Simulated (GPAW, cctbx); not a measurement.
## How far are the atoms of Si with Al on a Si site from free atoms?

Question: by how much does bonding change the X-ray structure factors of Si with Al on a Si site, and what does a routine refinement make of it?

The cell is our own: Si with Al on a Si site, neutral, in a cell of 16 atoms, repeated periodically, so this is a dense ordered array of defects; cell and atoms are relaxed. All numbers below are calculated.

### 1. Find the equilibrium geometry

The density hangs on the geometry, so cell and atoms are relaxed first, with the symmetry held. The cutoff is set higher than for the density because stress converges slowly with plane waves.

Settings: GPAW 26.7.0, PBE, 570 eV, 2×2×2 k-points, Fermi–Dirac width 0.1 eV, spin-polarised, BFGS to 0.04 eV/Å.

```console
$ OMP_NUM_THREADS=1 mpirun -n 8 gpaw python run.py > gpaw.log
```

```text
BFGS:    0      -82.409717        0.709642
BFGS:    1      -82.441642        0.544380
BFGS:    2      -82.496770        0.244165
BFGS:    3      -82.500116        0.232422
...
BFGS:    7      -82.536214        0.097449
BFGS:    8      -82.537902        0.071109
BFGS:    9      -82.538877        0.028976
cell  7.8019 7.8019 7.8019  60.00 60.00 60.00
volume 335.809 A^3, largest force 0.028 eV/A, largest stress 0.02 GPa
```

After 9 steps the volume has changed by +2.6 % and the energy by -0.129 eV; the largest stress left is 0.02 GPa. It took 1.9 min on 8 cores of Arm Neoverse V2 (shared host), peak memory 2.2 GiB.

Shortest distances after relaxation: Si–Si 2.370 Å, Al–Si 2.433 Å, Al–Al 7.802 Å.

Relaxed structure: F-43m (no. 216), a = 11.0336 Å, b = 11.0336 Å, c = 11.0336 Å, α = 90.00°, β = 90.00°, γ = 90.00°.

| atom | mult. | x | y | z |
| --- | --- | --- | --- | --- |
| Si1 | 16 | 0.1273 | 0.8727 | 0.8727 |
| Si2 | 24 | 1/4 | 3/4 | 0.9993 |
| Si3 | 16 | 0.1249 | 0.1249 | 0.6249 |
| Si4 | 4 | 1/2 | 0 | 0 |
| Al1 | 4 | 0 | 0 | 0 |

### 2. The all-electron density

X-rays see the whole electron density, so the PAW density is rebuilt with its core regions. Subtracting spherical free atoms from the same code cancels the cores and leaves the deformation density Δρ, the part due to bonding.

Settings: PBE, 450 eV, 3×3×3 k-points, Fermi–Dirac width 0.1 eV, spin-polarised; supercell of 16 atoms.

```console
$ OMP_NUM_THREADS=1 mpirun -n 8 gpaw python run.py > gpaw.log
```

```text
|iter:   1|       0s |  -84.104155 | -0.10 |       |  +0.7915|
|iter:   2|       2s |  -84.123443 | -2.25 | -0.80 |  +0.7575|
|iter:   3|       3s |  -83.661007 | -1.92 | -0.82 |  +0.2560|
...
|iter:   9|      10s |  -83.583196c| -7.11 | -3.45 |  +0.0069|
|iter:  10|      11s |  -83.583199c| -7.77c| -3.93 |  +0.0036|
|iter:  11|      12s |  -83.583198c| -7.89c| -4.33c|  +0.0023|
```

```text
grid (80, 80, 80)  electrons 223.000  moved by bonding 4.449 e
deformation density beyond 0.5 A of the nuclei: max 0.184, min -0.093 e/A^3
```

Deformation density in a plane through the shortest contact of the Al atom at the origin, in 0.01 e/Å³ (clipped at ±99); x from -1.6 to 4.0 Å, y from 2.4 down to -2.4 Å:

```text
  9   .   .   .  -8  -4  -3  -2  -2  -2  -2  -2  -2  -2  -2  -2
  8  -3   .   .  -3  -2  -2  -2  -2  -2  -2  -2  -2  -2  -2  -2
  3   0   5  10   8   3   0  -1  -1  -2  -2  -2  -1  -1  -2  -2
  1   4  10  15  11   4   0   0  -1  -2  -4  -3  -1   0  -1  -2
  0   2   6   8   4  -1  -1   2   3  -1  -7  -6  -2   0  -1  -1
 -2  -2  -3  -2   .  -3  -1   8  10   3  -5   .  -5  -4  -2  -2
 -2  -4  -6  -3   .   .   1  12  15   7   .   .  -6  -7  -4  -2
 -2  -2  -4  -4   .  -4  -1   8  11   4  -4   .  -2  -2  -2  -2
 -1  -1  -1  -2  -5  -6  -3   2   4   2   2   9  12   7   2   0
 -1  -1   0  -1  -2  -4  -3  -1   0   1   6  14  17  10   2   1
 -2  -1  -1  -1  -1  -2  -2  -2  -1   0   2   6   7   1  -1   4
 -2  -2  -1  -1  -1  -2  -2  -2  -2  -3  -5  -7   .   .  -1  10
 -2  -2  -2  -2  -2  -2  -2  -2  -2  -3  -5  -8   .   .  -1  11
```

Atoms in or within 0.15 Å of the plane: Si (2.4, 0.0), Si (-0.8, 2.3), Si (3.2, -2.2), Al (0.0, 0.0) Å. Dots mark points within about 0.45 Å of a nucleus; large values next to them are atomic features.

Along the shortest contact from the Al atom at the map's origin, Al–Si at 2.43 Å, Δρ is +0.15 e/Å³ at the midpoint and highest, +0.15, 1.33 Å from Al (points within 0.5 Å of a nucleus left out): a bond charge, the mark of covalency. At the midpoints of other shortest contacts it is +0.18 (Si–Si, 2.37 Å) e/Å³. Point values carry grid noise of about 0.01 e/Å³. The moments given at the start die out. The run needed 11 iterations, 23 s.

Voronoi charges that stand out: Al16 +0.045, Si1 -0.056, Si3 -0.056, Si5 -0.056, Si9 -0.056, Si2 +0.032 e; medians by element: Si -0.008, Al +0.045 e.

### 3. From the density to structure factors

The Fourier components of Δρ, added to those of the free atoms, give the static X-ray structure factors; the Mott–Bethe relation turns them into the Fourier components V of the potential that fast electrons feel.

```text
static structure factors of the conventional cell: F in electrons, V (Mott-Bethe) in volts
   h  k  l      d  |F| table  |F| free   |F| DFT   change   |V| free  |V| DFT  change %
   1  1  1  6.3703     8.415     8.419     8.272   -0.147     0.091    0.116     27.1
   0  2  0  5.5168     9.314     9.318     9.199   -0.119     0.103    0.115     12.0
   0  2  2  3.9010     3.046     3.052     2.961   -0.090     0.039    0.044     12.0
   1  3  1  3.3268     3.670     3.693     3.928    0.235     0.053    0.044    -16.9
   2  2  2  3.1851   477.476   478.785   485.591    6.806     5.253    5.018     -4.5
   0  4  0  2.7584     2.067     2.105     2.393    0.288     0.040    0.032    -18.8
   1  3  3  2.5313     6.201     6.201     6.031   -0.170     0.056    0.058      3.2
   0  4  2  2.4672     2.308     2.272     1.964   -0.308     0.001    0.007        -
   2  4  2  2.2522     8.575     8.596     8.453   -0.142     0.083    0.084      1.5
   3  3  3  2.1234     9.552     9.601     9.538   -0.063     0.099    0.100      0.8
   1  5  1  2.1234     4.833     4.803     4.553   -0.250     0.028    0.031     11.2
   0  4  4  1.9505   559.323   559.395   555.802   -3.593     4.308    4.354      1.1
   1  5  3  1.8650     4.860     4.896     4.760   -0.136     0.052    0.054      3.3
   2  4  4  1.8389     5.326     5.369     5.063   -0.306     0.057    0.060      6.3
```

The largest X-ray change is +6.81 e on 222, 1.4 % of |F|. For electrons V goes as (Z − F)/g², so a change of F counts against Z − F, which is small at low angle and wherever the atoms' terms cancel: |V| of 020 moves by +12.0 % (0.10 to 0.12 V) against -1.3 % in |F|. The last three rows still change by up to 3.59 e; the table stops while the angles are still low. The tabulated Hartree–Fock atoms differ from the free DFT atoms by up to 1.31 e, so the choice of reference atom matters too.

The weak rows with an odd index exist only through the defect array; among them the largest relative change is on 131, which goes from 3.69 to 3.93 e (+6.4 %).

### 4. Refining ordinary atoms against data with bonding

Routine crystallography fits spherical atoms. To see the bias, intensities are simulated from tabulated atoms plus the DFT change ΔF, so that bonding alone can misfit (22122 reflections of the full sphere, merged to the counts below, to 0.4 Å, 1 % proportional noise plus counting noise, assumed isotropic U as listed, Δρ smeared by the mean U) and refined with cctbx over different ranges.

| range | data | R1 | GooF | U Si1 (true 0.0089) | U Si2 (true 0.0089) | U Si3 (true 0.0089) | U Si4 (true 0.0089) | largest shift (Å) | Δρ max, min (e/Å³) |
| --- | --- | --- | --- | --- | --- | --- | --- | --- | --- |
| all data | 1145 | 0.0143 | 1.10 | 0.0088 | 0.0089 | 0.0089 | 0.0089 | 0.0002 | 0.21, -0.24 |
| low resolution, d > 0.84 | 156 | 0.0120 | 1.76 | 0.0086 | 0.0086 | 0.0084 | 0.0085 | 0.0001 | 0.09, -0.11 |
| high order, d < 0.75 | 937 | 0.0166 | 0.95 | 0.0088 | 0.0089 | 0.0089 | 0.0089 | 0.0002 | 0.15, -0.19 |
| occupancies free, d > 0.7 | 248 | 0.0107 | 1.52 | 0.0088 | 0.0087 | 0.0089 | 0.0089 | 0.0001 | 0.12, -0.12 |

With all data GooF is 1.10, diluted by the many high-angle data; the misfit shows at low resolution; the top residual peak lies 1.14 Å from Si and 1.25 Å from Si, between them. No U is off by more than 3 s.u. at low resolution. With Si1 held at 1 and the scale free, the other occupancies refine to Si2 0.996(0.004), Si3 1.002(0.006), Si4 0.999(0.006) and Al1 0.995(0.005), within three s.u. of full.

### 5. Answer

Bonding moves 4.45 e in the primitive cell of Si with Al on a Si site and changes the structure factors of the conventional cell in the table above by at most 6.81 e (222, 1.4 %). The bond at the defect, Al–Si, has Δρ = +0.15 e/Å³ at its midpoint, a covalent bond charge. With all data GooF is 1.10, diluted by the many high-angle data. Limits: static density, frozen cores, no spin–orbit coupling; a small neutral cell, so defects interact.

[Outputs are excerpts: Python notices, other lines and further rows are left out; steps that failed or that the build refused (PBEsol, TPSS) are not shown.]

[Logs are printed without paths, hosts, clocks, repeated set-up lines and the standing remarks that a program may print on its own settings, such as how far it seeks lower states.]
